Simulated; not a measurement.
Entries from a set of simulations; values are calculated unless marked as measured.

**SiC (model cell, started as rocksalt type): from the cell to its phonons**

The structure is cubic, space group Fm-3m (No. 225). Conventional cell: a = 4.056 Å, b = 4.056 Å, c = 4.056 Å, α = 90.00°, β = 90.00°, γ = 90.00°. Nearest to Si lie 6 C at 2.03 Å. C has 6 Si at 2.03 Å nearest. Farther neighbours are not listed.

- method: DFT PBE, scalar-relativistic, plane waves, PAW; PAW set soft_1
- program: unnamed code
- settings of one run: cutoff 420 eV, 20×20×20 k-mesh, 4×4×4 q-mesh, Methfessel-Paxton occupations, smearing width 0.2 eV, PAW set soft 1
- cost: 5 runs, 3.3 min in all on 4 threads of Arm Neoverse V1, shared host (the runs of this entry)
- notes: With no gap, or one that is small against the smearing, the frequencies hang on the k mesh and the smearing, most of all near Kohn anomalies. The starting cell was built on a prototype and not taken from a measurement, so the phase need not exist. These are harmonic frequencies at zero temperature: anharmonic shifts, linewidths and thermal expansion are left out.
- space group after relaxation (within 0.01 Å): Fm-3m
- volume per atom: 8.34 Å³
- electronic character: no gap on this mesh
- highest optical mode at the zone centre (no LO-TO term): 386 cm⁻¹
- lowest optical zone-centre mode: 386 cm⁻¹
- lowest mode on the q mesh (acoustic modes at Γ apart): 194 cm⁻¹
- highest frequency on the path or at a solved wavevector: 814 cm⁻¹
- zero-point energy per atom: 84.0 meV
- heat capacity at 300 K: 17.0 J/(mol atoms K)
- vibrational entropy at 300 K: 12.2 J/(mol atoms K)
- Debye temperature (second moment): 898 K
- imaginary modes on the 4×4×4 q mesh: none

The structure is a minimum as far as tested: no mode is imaginary at the 8 irreducible wavevectors of the 4×4×4 mesh, and the softest away from the acoustic zeros lies at 194 cm⁻¹. The optical modes at Γ form one degenerate level at 386 cm⁻¹.

[Hosts, paths, dates, database ids (printed as entryN), source tags and the programs' standing remarks are cut or masked in the printed files.]
